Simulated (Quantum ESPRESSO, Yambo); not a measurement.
# Quasiparticle gap of CdI2 (1T monolayer) in Yambo, part 3 of 3

Aim: the G0W0 gap of CdI2 (1T monolayer) on PBE with spin-orbit coupling, step by step.

Quantum ESPRESSO 7.5 and Yambo 5.3.0; PBE and many-body steps on it, plane waves. Known limits of the many-body steps: not at the basis limit.

So far. Step 4 (Bands along the symmetry lines): The gap is 2.186 eV, −0.045 eV from the run before at this level. Step 5 (Empty states on the mesh, 6×6×1 mesh, 224 bands): On this mesh the gap is 2.186 eV.

### Step 7. Screening and self-energy, 6×6×1 mesh, 224 bands, screening to 74.8 eV

G0W0 replaces the xc potential by the self-energy, built once from these orbitals. Only a window of levels is corrected, while the sums run over the empty bands that the input names.

This step: G0W0 on PBE with spin-orbit coupling, plane waves, norm-conserving pseudopotentials.

File gw3.in:

```
HF_and_locXC
gw0
dyson
ppa
em1d
rim_cut
rim_w
RandQpts= 3000000
RandGvec= 100 RL
CUTGeo= "slab z"
RandGvecW= 9 RL
EXXRLvcs= 94 Ry
VXCRLvcs= 376 Ry
Chimod= "HARTREE"
% BndsRnXp
 1 | 224 |
%
NGsBlkXp= 5.5 Ry
% LongDrXp
 1 | 1 | 0 |
%
% GbndRnge
 1 | 224 |
%
DysSolver= "n"
ExtendOut
PPAPntXp= 27.21138 eV
% QPkrange
 1 | 1 | 51 | 58 |
 4 | 4 | 51 | 58 |
%
```

Launch:

```
OMP_NUM_THREADS=4 mpirun -n 2 yambo -F gw3.in -J gw3 -C gw3 > gw3.log
```

The program printed:

```text
 Yambo, version 5.3.0

 [02] CORE Variables Setup
 =========================

  [... cell, symmetries and grids as in the set-up ...]

  [02.05] Energies & Occupations
  ==============================

  [X] === General ===
  [X] Electronic Temperature                        :  0.000000  0.000000 [eV K]
  [X] Bosonic    Temperature                        :  0.000000  0.000000 [eV K]
  [X] Finite Temperature mode                       : no
  [X] El. density                                   :  0.20741E+24 [cm-3]
  [X] Fermi Level                                   : -0.840235 [eV]

  [X] === Gaps and Widths ===
  [X] Conduction Band Min                           :  2.186497 [eV]
  [X] Valence Band Max                              :  0.000000 [eV]
  [X] Filled Bands                                  :   54
  [X] Empty Bands                                   :   55  224
  [X] Direct Gap                                    :  2.446828 [eV]
  [X] Direct Gap localized at k                     :   4
  [X] Indirect Gap                                  :  2.186497 [eV]
  [X] Indirect Gap between kpts                     :   1   4
  [X] Last valence band width                       :  0.682978 [eV]
  [X] 1st conduction band width                     :  0.776380 [eV]

 [03] Transferred momenta grid and indexing
 ==========================================

 IBZ Q-points                                      :   7
 BZ  Q-points                                      :   36

 K/Q-points units:
 rlu = crystal or reduced units; cc = cartesian coordinates; iku = interal k-units

 Q [1]          [rlu]:  0.000000  0.000000  0.000000
 Q [2]          [rlu]:  0.45810E-17  0.16667       0.0000
 Q [3]          [rlu]:  0.91620E-17  0.33333       0.0000
 Q [4]          [rlu]: -0.13743E-16 -0.50000       0.0000
 Q [5]          [rlu]:  0.166667  0.166667  0.000000
 Q [6]          [rlu]:  0.166667  0.333333  0.000000
 Q [7]          [rlu]:  0.333333  0.333333  0.000000

 [04] Coloumb potential Random Integration (RIM)
 ===============================================

 Performing RIM of v_slab

  [04.01] RIM initialization
  ==========================

  * Diagonal components only detected *

  8 x (sBL volume)        :  0.031374 [a.u.]
  sBZ random points       :  3000000
  Points outside the sBZ  :  24001124
  RL volume               :  0.141181 [a.u.]
  Integrated volume       :  0.141175 [a.u.]

  [04.02] RIM integrals
  =====================

  Gamma point sphere radius             :  0.034661 [a.u.]
  Points outside the sphere             :  2398760
  [Int_sBZ(q=0) 1/q^2]*(Vol_sBZ)^(-1/3) =:  7.453220
                                 should be <:  7.795600

  Summary of Coulomb integrals for non-metallic bands |Q|[au] RIM/Bare

  Q [1] 0.100000E-4 0.956080 * Q [2] 0.147619 0.982145
  Q [5] 0.255683 1.020047 * Q [3] 0.295237 1.020658
  Q [6] 0.390562 1.016900 * Q [4] 0.442856 1.014013
  Q [7] 0.511366 1.011279
  Non-periodic chartesian directions : none
  Optical renormalization            :  30.23562 [au]
  Polarizability dimension           : length

 [05] Coloumb potential CutOffslab
 =================================

 Cut directionsZ
 Slab Cutoff:Z
 Symmetry test passed : yes

 [06] Dipoles
 ============

  [06.01] Setup: observables and procedures
  =========================================

  [WARNING] [x,Vnl] slows the Dipoles computation. To neglect it rename the ns.kb_pp file

 [07] Dynamic Dielectric Matrix (PPA)
 ====================================

 [WR./gw3//ndb.pp]---------------------------------------------------------------
  Brillouin Zone Q/K grids (IBZ/BZ)                :    7   36    7   36
  RL vectors                                       :  31135 [WF]
  Coulomb cutoff potential                         : slab z
  Electronic Temperature                           :  0.000000 [K]
  Bosonic    Temperature                           :  0.000000 [K]
  PPA    diel. fun.  energies                      : Perdew, Burke & Ernzerhof(X)+Perdew, Burke & Ernzerhof(C)
  wavefunctions                                    : Perdew, Burke & Ernzerhof(X)+Perdew, Burke & Ernzerhof(C)
  Global Gauge                                     : length
  X matrix size                                    :   461
  X band range                                     :    1  224
  X e/h energy range                               : -1.000000 -1.000000 [eV]
  X Time ordering                                  : R
  X Hxc Kernel                                     : HARTREE
  X Drude frequency                                :  0.000000  0.000000
  X poles                                          :  100.0000 [o/o]
  RL vectors in the sum                            :  31135
  [r,Vnl] included                                 : yes
  Field direction                                  :  0.707107E-5  0.707107E-5   0.00000
  BZ energy Double Grid                            : no
  BZ energy DbGd points                            : 0
  BZ Q point size factor                           : -1.000000
  X Optical Averaged directions                    : none

 [08] Local Exchange-Correlation + Non-Local Fock
 ================================================

 [VXC] Plane waves :  216241
 [EXS] Plane waves :  27117

 QP @ state[ 1 ] K range:  1  1
 QP @ state[ 1 ] b range:   51   58
 QP @ state[ 2 ] K range:   4   4
 QP @ state[ 2 ] b range:   51   58

 [xc] Functional : Perdew, Burke & Ernzerhof(X)+Perdew, Burke & Ernzerhof(C)
 [xc] LIBXC used to calculate xc functional
  PP Number of Atomic Species                      :  2
  NLCC RL compoments                               :  216241
  PP Number of Atomic Species                      :  2
  NLCC RL compoments                               :  216241

 [xc] E_xc :  -36.67692 [Ha]
      E_xc :  -73.35384 [Ry]

  Local XC kind (lXC) : Perdew, Burke & Ernzerhof(X)+Perdew, Burke & Ernzerhof(C)
  Non-Local XC kind (nlXC) : Hartree-Fock

  Corrections @ K [1] :  [eV]
 <51|nlXC|51> = -16.20073  0.27253E-17 <51|lXC|51> = -12.66353  0.270392E-5
 <52|nlXC|52> = -16.20074 -0.32810E-17 <52|lXC|52> = -12.66354 -0.270391E-5
 <53|nlXC|53> = -16.95180  0.57337E-17 <53|lXC|53> = -13.41080 -0.243373E-5
 <54|nlXC|54> = -16.95180 -0.58402E-17 <54|lXC|54> = -13.41080  0.243373E-5
 <55|nlXC|55> = -8.074694  0.40491E-18 <55|lXC|55> = -11.26970 -0.173079E-6
 <56|nlXC|56> = -8.074691  0.11184E-18 <56|lXC|56> = -11.26970  0.193805E-6
 <57|nlXC|57> = -5.108393 -0.13116E-17 <57|lXC|57> = -8.894683  0.822695E-7
 <58|nlXC|58> = -5.108384 -0.19742E-17 <58|lXC|58> = -8.894676 -0.312168E-7

  Corrections @ K [4] :  [eV]
 <51|nlXC|51> = -17.34493 -0.17711E-18 <51|lXC|51> = -13.28149 -0.641707E-6
 <52|nlXC|52> = -17.34493 -0.55339E-17 <52|lXC|52> = -13.28148  0.642912E-6
 <53|nlXC|53> = -16.68096  0.21670E-17 <53|lXC|53> = -12.98634 -0.148071E-5
 <54|nlXC|54> = -16.68096 -0.68763E-17 <54|lXC|54> = -12.98634  0.148161E-5
 <55|nlXC|55> = -7.970792  0.98214E-19 <55|lXC|55> = -11.38154 -0.373788E-6
 <56|nlXC|56> = -7.970792 -0.32941E-18 <56|lXC|56> = -11.38154  0.370092E-6
 <57|nlXC|57> = -4.979692  0.80402E-18 <57|lXC|57> = -8.764656 -0.117190E-6
 <58|nlXC|58> = -4.979691 -0.79990E-18 <58|lXC|58> = -8.764657  0.153883E-6

 [09] Dyson equation: Newton solver
 ==================================

  [09.01] RIM-W interpolation
  ===========================

  [WARNING] RIM-W works only for 2D semiconductors with slab cutoff
  Found compatible q grid: 2D
  q_min[ 1 ]:  0.16667      0.21902E-11   0.0000     [rlu]
   0.166667  0.083333  0.000000 [iku]
  q_min[ 2 ]:  0.45810E-17  0.16667       0.0000     [rlu]
   0.45810E-17  0.16667       0.0000     [iku]
  G-vectors :   9
  G-vectors loaded:   61
  Number of interpolated frequencies:  2

  Evaluating coefficients q = 0
  Evaluating coefficients q = 0

  [09.02] RIM-W integrals
  =======================

  8 x (sBL volume)        :  0.031374 [a.u.]
  sBZ random points       :  3000000
  Points outside the sBZ  :  24001124
  RL volume               :  0.141181 [a.u.]
  Integrated volume       :  0.141175 [a.u.]

  [09.03] RIM integrals
  =====================

  Comparison between head Wc = W - v averages: < Wc > [au] RIM-W/RIM

   < -Wc [Q = 1] > 0.199510E-1 0.159782E-4 * < -Wc [Q = 2] > 0.004355 0.004219
   < -Wc [Q = 3] > 0.898564E-3 0.885011E-3 * < -Wc [Q = 4] > 0.319737E-3 0.316527E-3
   < -Wc [Q = 5] > 0.001280 0.001259 * < -Wc [Q = 6] > 0.449340E-3 0.445270E-3
   < -Wc [Q = 7] > 0.223321E-3 0.222287E-3

  Comparison between head Wc = W - v averages: < Wc > [au] RIM-W/RIM

   < -Wc [G = 1,G`=0] > 0.199510E-1 0.159782E-4 * < -Wc [G = 2,G`=0] >-0.001281 0.000000
   < -Wc [G = 3,G`=0] >-0.001281 0.000000 * < -Wc [G = 4,G`=0] >-0.237334E-4  0.00000
   < -Wc [G = 5,G`=0] >-0.237268E-4  0.00000 * < -Wc [G = 6,G`=0] > 0.113491E-3  0.00000
   < -Wc [G = 7,G`=0] > 0.113485E-3  0.00000 * < -Wc [G = 8,G`=0] >-0.150477E-4  0.00000
   < -Wc [G = 9,G`=0] >-0.150474E-4  0.00000

 [10] G0W0 (W PPA)
 =================

 [  GW  ] Bands range     :    1  224
 [GW/PPA] G damping       :  0.100000 [eV]

 QP @ state[ 1 ] K range:  1  1
 QP @ state[ 1 ] b range:   51   58
 QP @ state[ 2 ] K range:   4   4
 QP @ state[ 2 ] b range:   51   58

  Sc/G bands                                       :    1  224
  Sc/G damping                                     :  0.100000 ev
  Sc bands terminator                              : no
  Sx RL components                                 :  27117

  QP @ state[ 1 ] K range                          :  1  1
  QP @ state[ 1 ] b range                          :   51   58
  QP @ state[ 2 ] K range                          :   4   4
  QP @ state[ 2 ] b range                          :   51   58
  GF energies kind                                 : Perdew, Burke & Ernzerhof(X)+Perdew, Burke & Ernzerhof(C)
  GF WF`s kind                                     : Perdew, Burke & Ernzerhof(X)+Perdew, Burke & Ernzerhof(C)
  Xs energies kind                                 : Perdew, Burke & Ernzerhof(X)+Perdew, Burke & Ernzerhof(C)
  Xs WF`s kind                                     : Perdew, Burke & Ernzerhof(X)+Perdew, Burke & Ernzerhof(C)

 [14] Game Over & Game summary
```

This step gave:

```
G0W0 gap on the points computed              : 4.605 eV
starting gap on the mesh                     : 2.186 eV
k of the valence top                         : 0, 0, 0
k of the conduction bottom                   : 0, -0.5, 0
least direct G0W0 gap on the computed points : 4.739 eV
Z at the valence top                         : 0.8003
Z at the conduction bottom                   : 0.8180
```

The gap on the mesh goes from 2.19 eV to 4.61 eV, a correction of +2.42 eV. The start differs from the 2.23 eV found before because the two sample other k points.

Limits: finite bands, cutoff and mesh. v1 is the top filled band, c1 the lowest empty one. The levels before and after the correction (eV, zero at the valence-band top of each column):

```csv
,conduction bottom,valence top
Kohn-Sham,2.19,0.00
G0W0,4.61,0.00
```

```csv
,level,energy (eV)
Kohn-Sham,Γ v3,-0.232
Kohn-Sham,Γ v2-v1,0.000
Kohn-Sham,Γ c1-c2,2.466
Kohn-Sham,Γ c3,4.201
Kohn-Sham,(0 -0.5 0) v3,-0.967
Kohn-Sham,(0 -0.5 0) v2-v1,-0.260
Kohn-Sham,(0 -0.5 0) c1-c2,2.187
Kohn-Sham,(0 -0.5 0) c3,4.844
G0W0,Γ v3,-0.241
G0W0,Γ v2-v1,0.000
G0W0,Γ c1-c2,4.739
G0W0,Γ c3,6.433
G0W0,(0 -0.5 0) v3,-1.080
G0W0,(0 -0.5 0) v2-v1,-0.328
G0W0,(0 -0.5 0) c1-c2,4.605
G0W0,(0 -0.5 0) c3,7.097
```

### Step 8. Where the time went

Times are wall times on the hardware named with each run, good to a factor of about two.

```csv
step,time,memory (GiB)
relaxation,3.3 min,2.3
ground state,2.6 min,4.9
bands along the symmetry lines,99 s,3.9
empty states on the mesh,3.3 min,4.7
```

### Step 9. Outcome

```yaml
pbe_gap: 2.19 eV, indirect
g0w0_gap_on_the_mesh: 4.61 eV
gw_settings: 6×6×1 mesh, 224 bands, screening to 74.8 eV, Godby-Needs plasmon pole
known_limits: not at the basis limit
```

In words: G0W0 moves the gap on the mesh from 2.19 eV to 4.61 eV (+2.42 eV), with Z of 0.80 and 0.82 at the edges. Only 2 of the mesh's irreducible points were corrected, so a valley elsewhere could overtake. The dearest step here is «screening and self-energy». Bands and cutoff are finite, so the gap is not at the basis limit. The miss can reach some tenths of an eV and take either sign; the mesh is an error of its own. In the G0W0 run levels were corrected at 2 k points alone, so a gap called «on the mesh» is the least over those, and an edge elsewhere would be missed.

[Paths, hosts, dates, memory and timing lines, banners, echoed tables and standing remarks are left out of the program output.]

[Logs are printed without paths, hosts, clocks, repeated set-up lines and the standing remarks that a program may print on its own settings, such as how far it seeks lower states.]

[Runs of the session that timed out or met a known fault of the program may be left out.]

[Hosts, paths, dates, database ids (printed as entryN), source tags and the programs' standing remarks are cut or masked in the printed files.]
